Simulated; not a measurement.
# Simulated STM of Ir(331), part 3 of 3

What would an STM show on Ir(331) at several biases?

Plane-wave DFT, PBE, built-in PAW (the session's first sound run).

So far, work function, upper face (eV): step 2 (relaxing the slab) 5.08.

## (3) Images and spectra (continued)

Level of this step: plane-wave DFT, PBE, built-in PAW; Tersoff-Hamann images.

Band density in the cb plane at fractional x = 0.108, with atoms of Ir within 0.2 Å of it.

Values in Å⁻³, 9 rows by 16 columns, each cell a mean:
```
0.01 0.05 0.11 0.04 0.05 0.01 0.05 0.04 0.02 0.03 0.06 0.15 0.04 0.00 0.00 0.00
0.00 0.01 0.02 0.07 0.11 0.02 0.03 0.03 0.09 0.04 0.17 0.30 0.08 0.01 0.00 0.00
0.00 0.01 0.02 0.05 0.06 0.05 0.06 0.04 0.19 0.09 0.09 0.15 0.05 0.00 0.00 0.00
0.00 0.01 0.04 0.05 0.02 0.08 0.09 0.02 0.08 0.04 0.06 0.04 0.02 0.00 0.00 0.00
0.00 0.01 0.05 0.08 0.02 0.03 0.03 0.07 0.03 0.13 0.32 0.12 0.01 0.00 0.00 0.00
0.00 0.02 0.02 0.02 0.07 0.09 0.04 0.28 0.15 0.14 0.38 0.15 0.01 0.00 0.00 0.00
0.01 0.08 0.20 0.04 0.20 0.25 0.07 0.29 0.17 0.02 0.12 0.05 0.01 0.00 0.00 0.00
0.01 0.26 0.59 0.18 0.16 0.25 0.02 0.10 0.06 0.02 0.02 0.01 0.00 0.00 0.00 0.00
0.01 0.22 0.49 0.13 0.05 0.08 0.02 0.02 0.01 0.04 0.02 0.03 0.01 0.00 0.00 0.00
```
Columns run along c (16.0 Å, from fractional 0.24 to 0.86 of the cell), rows up along b (6.1 Å). Atoms in or near the plane, at fractional coordinates: Ir at (0.33, 0.11), Ir at (0.43, 0.22), Ir at (0.53, 0.31).

By hand: a state at energy E under a flat barrier decays with κ = 0.512 √(barrier in eV) Å⁻¹. For the window at +0.05 V the mean barrier is 5.07 − (+0.03) = 5.05 eV, so κ = 1.15 Å⁻¹ for states at the zone centre; the fit gives 1.19 Å⁻¹. It is larger, as for states with momentum along the surface, which decay faster.

Over the biases and setpoints the corrugation runs from 0.66 to 1.3 Å.

## (4) A changed input

A run with a changed input: it repeats the earlier run that gave the images with kpoints.mp_grid.grid from [22, 10, 1] to [6, 3, 1]; its output block differs too.

input.yaml

```yaml
crystal:
  lattice:
    - [2.71529004, 0.0, 0.0]
    - [-1.35764502, 5.91783744, 0.0]
    - [0.0, 0.0, 25.8095641806]
  atoms:
    - { symbol: Ir, position: [0.05263158, 0.10526316, 0.3293352782] }
    - { symbol: Ir, position: [0.736842105, 0.47368421, 0.3634682226] }
    - { symbol: Ir, position: [0.42105263, 0.84210526, 0.3976011669] }
    - { symbol: Ir, position: [0.1080497361, 0.215567016, 0.4308267724] }
    - { symbol: Ir, position: [0.7931296812, 0.5853398584, 0.4664918265] }
    - { symbol: Ir, position: [0.4757574599, 0.9508193112, 0.5004921172] }
    - { symbol: Ir, position: [0.1569166801, 0.31333188, 0.5336578054] }
    - { symbol: Ir, position: [0.8426233424, 0.6846897078, 0.5681008425] }
    - { symbol: Ir, position: [0.5316271405, 0.0621098806, 0.6064485029] }
    - { symbol: Ir, position: [0.2143049545, 0.4272292784, 0.6363363822] }
    - { symbol: Ir, position: [0.8925964781, 0.7841867395, 0.6675695803] }
kpoints:
  mp_grid: { grid: [6, 3, 1] }
hamiltonian:
  xc: pbe
scf:
  occupations: { method: fermi_dirac, width: 0.05 }
  convergence: { dr2_threshold: 1.0e-09 }
  n_extra_bands: 23
efield:
  axis: 3
  dipole_correction: true
  ramp_position: 0.97
  ramp_width: 0.06
output:
  band_densities: [{ e_range: [-0.4, 0] }, { e_range: [0, 0.4] }]
  write_potential: true
  write_density: true
  volumetric_format: npy
```

The run is started by

```bash
dft run input.yaml --threads 4 --pin off --max-ram 6144MiB --backend cpu --events-out ev --progress --plain --runs-dir out
```

Numbers of over 12 decimals in the logs are rounded to 6 here.

The program printed:

```text
[...]
Crystal: 11 atoms, lattice volume = 414.725 Å³
Basis set: ecut = 420 eV, 8109 PW (Γ)
Bands: 117, of which v1, the nominal top of the filled ones, is band 94 counted from 1 (93 counted from 0)
Symmetry: 1 space group operations
[...]
k-points: 10 of 18 (time reversal used)
[...]
SCF iter   1: F=—  HF=-131282.825683 eV  |F-HF|=—  |Δ(HF+E_count)|=         —  Δρ=8.73e-3  dr2=2.35e0  ethr=1.77e-3  p=-0.011 e·Å  D=-4.60e-3 V/Å  ΔV_dip=0.12 eV  dr2_dipole=7.15e-1  V_vac-E_F(+/−)=4.89/4.77 eV  ⟨swp⟩=7.7  Hψ=4787  notcnv=0  defer=49
[...]
SCF iter  11: F=-131282.790314 eV  HF=-131282.790314 eV  |F-HF|=8.15e-10  |Δ(HF+E_count)|=   2.74e-9  Δρ=2.65e-7  dr2=2.15e-10  ethr=1.00e-12  p=0.003 e·Å  D=1.40e-3 V/Å  ΔV_dip=-0.04 eV  dr2_dipole=8.37e-13  V_vac-E_F(+/−)=5.05/5.08 eV  ⟨swp⟩=14.7  Hψ=3913  notcnv=0
SCF 1 converged in 11 iterations: F = -131282.790314 eV  dr2 = 2.15e-10
[...]
SCF converged after 11 iterations
Free energy (F): -131282.790314 eV
[...]
Internal energy: -131282.688110 eV  (E = F + TS)
E sigma→0 (E₀):  -131282.739212 eV
Entropy (-TS):   -0.102204 eV (-9.291 meV/atom)
Fermi energy:    6.473795 eV
Dipole field:    D = 0.001402 V/Å  (p = 0.003213 e·Å, saw-weighted, corrected)
Work function:   Φ+ = 5.0476 eV   Φ− = 5.0838 eV
[...]
--- Band table (eV; the first three rows and the last of 10) ---
  k-point 0: bands = [... 90 lower, 5.6009, 5.9180, 6.0710, 6.0989, 6.2461, 6.6382, 6.7269, 6.8950, ... 19 higher]
  k-point 1: bands = [... 90 lower, 5.7249, 5.7809, 6.1342, 6.2444, 6.3316, 6.5095, 6.5468, 6.6749, ... 19 higher]
  k-point 2: bands = [... 90 lower, 5.5569, 5.8493, 5.9646, 6.1118, 6.2319, 6.4295, 6.5161, 6.6609, ... 19 higher]
  k-point 9: bands = [... 90 lower, 6.8602, 7.0059, 7.3082, 7.3792, 7.4760, 7.6226, 7.6695, 7.7456, ... 19 higher]
--- Band densities, each state counted as filled ---
  window                                       electrons  max residual (eV)  cut levels
  e_range: [-0.4, 0]                            5.333333             2.7e-6           0
  e_range: [0, 0.4]                             5.888889             2.0e-5           0
```

Run time: 16 s. Hardware: 4 threads of Intel Xeon Platinum 8488C (Sapphire Rapids), shared host; peak memory 1.4 GiB.

| quantity | this run | earlier run | difference |
| --- | --- | --- | --- |
| work function, upper face (eV) | 5.048 | 5.071 | -0.024 |
| work function, lower face (eV) | 5.084 | 5.100 | -0.017 |
| dipole along the normal (e·Å) | 0.003213 | 0.002563 | 6.5e-4 |
| decay constant at -0.4 V (Å⁻¹) | 1.230 | 1.253 | -0.023 |
| corrugation at -0.4 V, setpoint from 2.5 Å (Å) | 1.230 | 1.157 | 0.074 |
| decay constant at +0.4 V (Å⁻¹) | 1.165 | 1.158 | 0.0068 |

What moves beyond 0.01 in its unit (for the dipole 0.5 % and 5e-5 e·Å, for corrugations under 0.1 Å a tenth of their size): dipole along the normal (+0.000651 e·Å), corrugation at -0.4 V, setpoint from 2.5 Å (+0.0739 Å), work function, upper face (-0.0239 eV), decay constant at -0.4 V (-0.0227 Å⁻¹) and work function, lower face (-0.0166 eV).

The change shows in the results, which are not taken further.

## (5) Varying the input

Another changed input: it repeats the earlier run that gave the images with accuracy to low, scf.mixing.algorithm to anderson, scf.mixing.beta to 0.9 and scf.mixing.ndim to 4; its output block differs too.

Edit input.yaml of step 4 so:

```diff
@@ -18,3 +18,3 @@
 kpoints:
-  mp_grid: { grid: [6, 3, 1] }
+  mp_grid: { grid: [22, 10, 1] }
 hamiltonian:
@@ -25,2 +25,3 @@
   n_extra_bands: 23
+  mixing: { algorithm: anderson, beta: 0.9, ndim: 4 }
 efield:
@@ -35 +36,2 @@
   volumetric_format: npy
+accuracy: low
```

The program printed:

```text
[...]
Crystal: 11 atoms, lattice volume = 414.725 Å³
Basis set: ecut = 420 eV, 8109 PW (Γ)
Bands: 117, of which v1, the nominal top of the filled ones, is band 94 counted from 1 (93 counted from 0)
Symmetry: 1 space group operations
[...]
k-points: 112 of 220 (time reversal used)
[...]
SCF iter   1: F=—  HF=-131282.907364 eV  |F-HF|=—  |Δ(HF+E_count)|=         —  Δρ=8.18e-3  dr2=2.59e0  ethr=1.77e-3  p=-0.011 e·Å  D=-4.60e-3 V/Å  ΔV_dip=0.12 eV  dr2_dipole=6.88e-1  V_vac-E_F(+/−)=4.87/4.75 eV  ⟨swp⟩=7.6  Hψ=54093  notcnv=0  defer=619
[...]
SCF iter  12: F=-131282.871799 eV  HF=-131282.871799 eV  |F-HF|=8.73e-10  |Δ(HF+E_count)|=   1.98e-9  Δρ=3.10e-7  dr2=9.82e-10  ethr=1.00e-12  p=0.003 e·Å  D=1.12e-3 V/Å  ΔV_dip=-0.03 eV  dr2_dipole=1.62e-11  V_vac-E_F(+/−)=5.07/5.10 eV  ⟨swp⟩=14.1  Hψ=53041  notcnv=0
SCF 1 converged in 12 iterations: F = -131282.871799 eV  dr2 = 9.82e-10
[...]
SCF converged after 12 iterations
Stability not checked: this state was not tested for a lower state beside it, because the mixer in use, unlike msr1, does not test its closes by its own steps (another_mixer; see scf.mixing.algorithm and scf.lower_state_search)
Free energy (F): -131282.871799 eV
[...]
Internal energy: -131282.762023 eV  (E = F + TS)
E sigma→0 (E₀):  -131282.816911 eV
Entropy (-TS):   -0.109776 eV (-9.980 meV/atom)
Fermi energy:    6.466877 eV
Dipole field:    D = 0.001114 V/Å  (p = 0.002553 e·Å, saw-weighted, corrected)
Work function:   Φ+ = 5.0716 eV   Φ− = 5.1003 eV
[...]
--- Band table (eV; the first three rows and the last of 112) ---
  k-point 0: bands = [... 90 lower, 5.5941, 5.9085, 6.0443, 6.0744, 6.2325, 6.6117, 6.7207, 6.8875, ... 19 higher]
  k-point 1: bands = [... 90 lower, 5.6843, 5.8981, 5.9191, 6.2221, 6.2326, 6.6120, 6.6681, 6.8724, ... 19 higher]
  k-point 2: bands = [... 90 lower, 5.6151, 5.9499, 5.9798, 6.0795, 6.3572, 6.4538, 6.5861, 6.7620, ... 19 higher]
  k-point 111: bands = [... 90 lower, 7.0922, 7.2117, 7.3412, 7.3589, 7.4580, 7.5147, 7.5631, 7.6623, ... 19 higher]
--- Band densities, each state counted as filled ---
  window                                       electrons  max residual (eV)  cut levels
  e_range: [-0.4, 0]                            5.427273             5.2e-6           0
  e_range: [0, 0.4]                             5.463636             3.1e-5           0
```

Elapsed: 3.2 min, on 4 threads; peak memory 5.1 GiB; 13 min of CPU time.

```
                                      quantity  this run  earlier run  difference
                work function, upper face (eV)     5.072        5.071      6.6e-5
                work function, lower face (eV)     5.100        5.100     -5.0e-5
                 dipole along the normal (e·Å)  0.002553     0.002563     -1.0e-5
                decay constant at -0.4 V (Å⁻¹)     1.253        1.253     -1.2e-6
corrugation at -0.4 V, setpoint from 2.5 Å (Å)     1.157        1.157     -1.4e-6
                decay constant at +0.4 V (Å⁻¹)     1.158        1.158     -4.5e-6
```

Nothing in the table moves by 0.01 in its unit (for the dipole 0.5 % and 5e-5 e·Å). The run took 12 SCF cycles against 11.

The change did no harm here.

## (6) Outcome

```json
{
  "work function": "5.07 eV",
  "filled states, sample bias -0.05 V, setpoint the mean density at 2.5 Å": "corrugation 1.1 Å, highest over Ir",
  "filled states, sample bias -0.05 V, setpoint the mean density at 4 Å": "corrugation 0.66 Å, highest over Ir",
  "filled states, sample bias -0.4 V, setpoint the mean density at 2.5 Å": "corrugation 1.2 Å, highest over Ir",
  "filled states, sample bias -0.4 V, setpoint the mean density at 4 Å": "corrugation 0.72 Å, highest over Ir",
  "filled states, sample bias -1.2 V, setpoint the mean density at 2.5 Å": "corrugation 1.1 Å, highest over Ir",
  "filled states, sample bias -1.2 V, setpoint the mean density at 4 Å": "corrugation 0.68 Å, highest over Ir",
  "empty states, sample bias +0.05 V, setpoint the mean density at 4 Å": "corrugation 0.77 Å, highest over Ir",
  "empty states, sample bias +0.4 V, setpoint the mean density at 4 Å": "corrugation 0.83 Å, highest over Ir",
  "empty states, sample bias +1.2 V, setpoint the mean density at 2.5 Å": "corrugation 1.3 Å, highest over Ir",
  "empty states, sample bias +1.2 V, setpoint the mean density at 4 Å": "corrugation 0.74 Å, highest over Ir"
}
```

**Reading.** The bright spots lie over Ir in the filled states and over Ir in the empty states, with corrugations from 0.66 to 1.3 Å. Between 3 and 5 Å the density falls as exp(−2κz) with κ from 1.15 to 1.28 Å⁻¹, so the current drops by a factor of 10.0 to 13 per ångström. On this stepped face the corrugation is mostly the profile of the step. Windows of 0.1 eV or less hold few states of the mesh, so their images are sensitive to sampling. The Tersoff-Hamann model takes an s-wave tip and leaves out forces between tip and sample. Images nearer than 3 Å are at the edge of what it can describe. The in-plane cell was held at the value typed in, not relaxed. Spin-orbit coupling is left out, which matters for the bands of elements this heavy.

[Logs are printed without paths, hosts, clocks, repeated set-up lines and the standing remarks that a program may print on its own settings, such as how far it seeks lower states.]

[Hosts, paths, dates, database ids (printed as entryN), source tags and the programs' standing remarks are cut or masked in the printed files.]
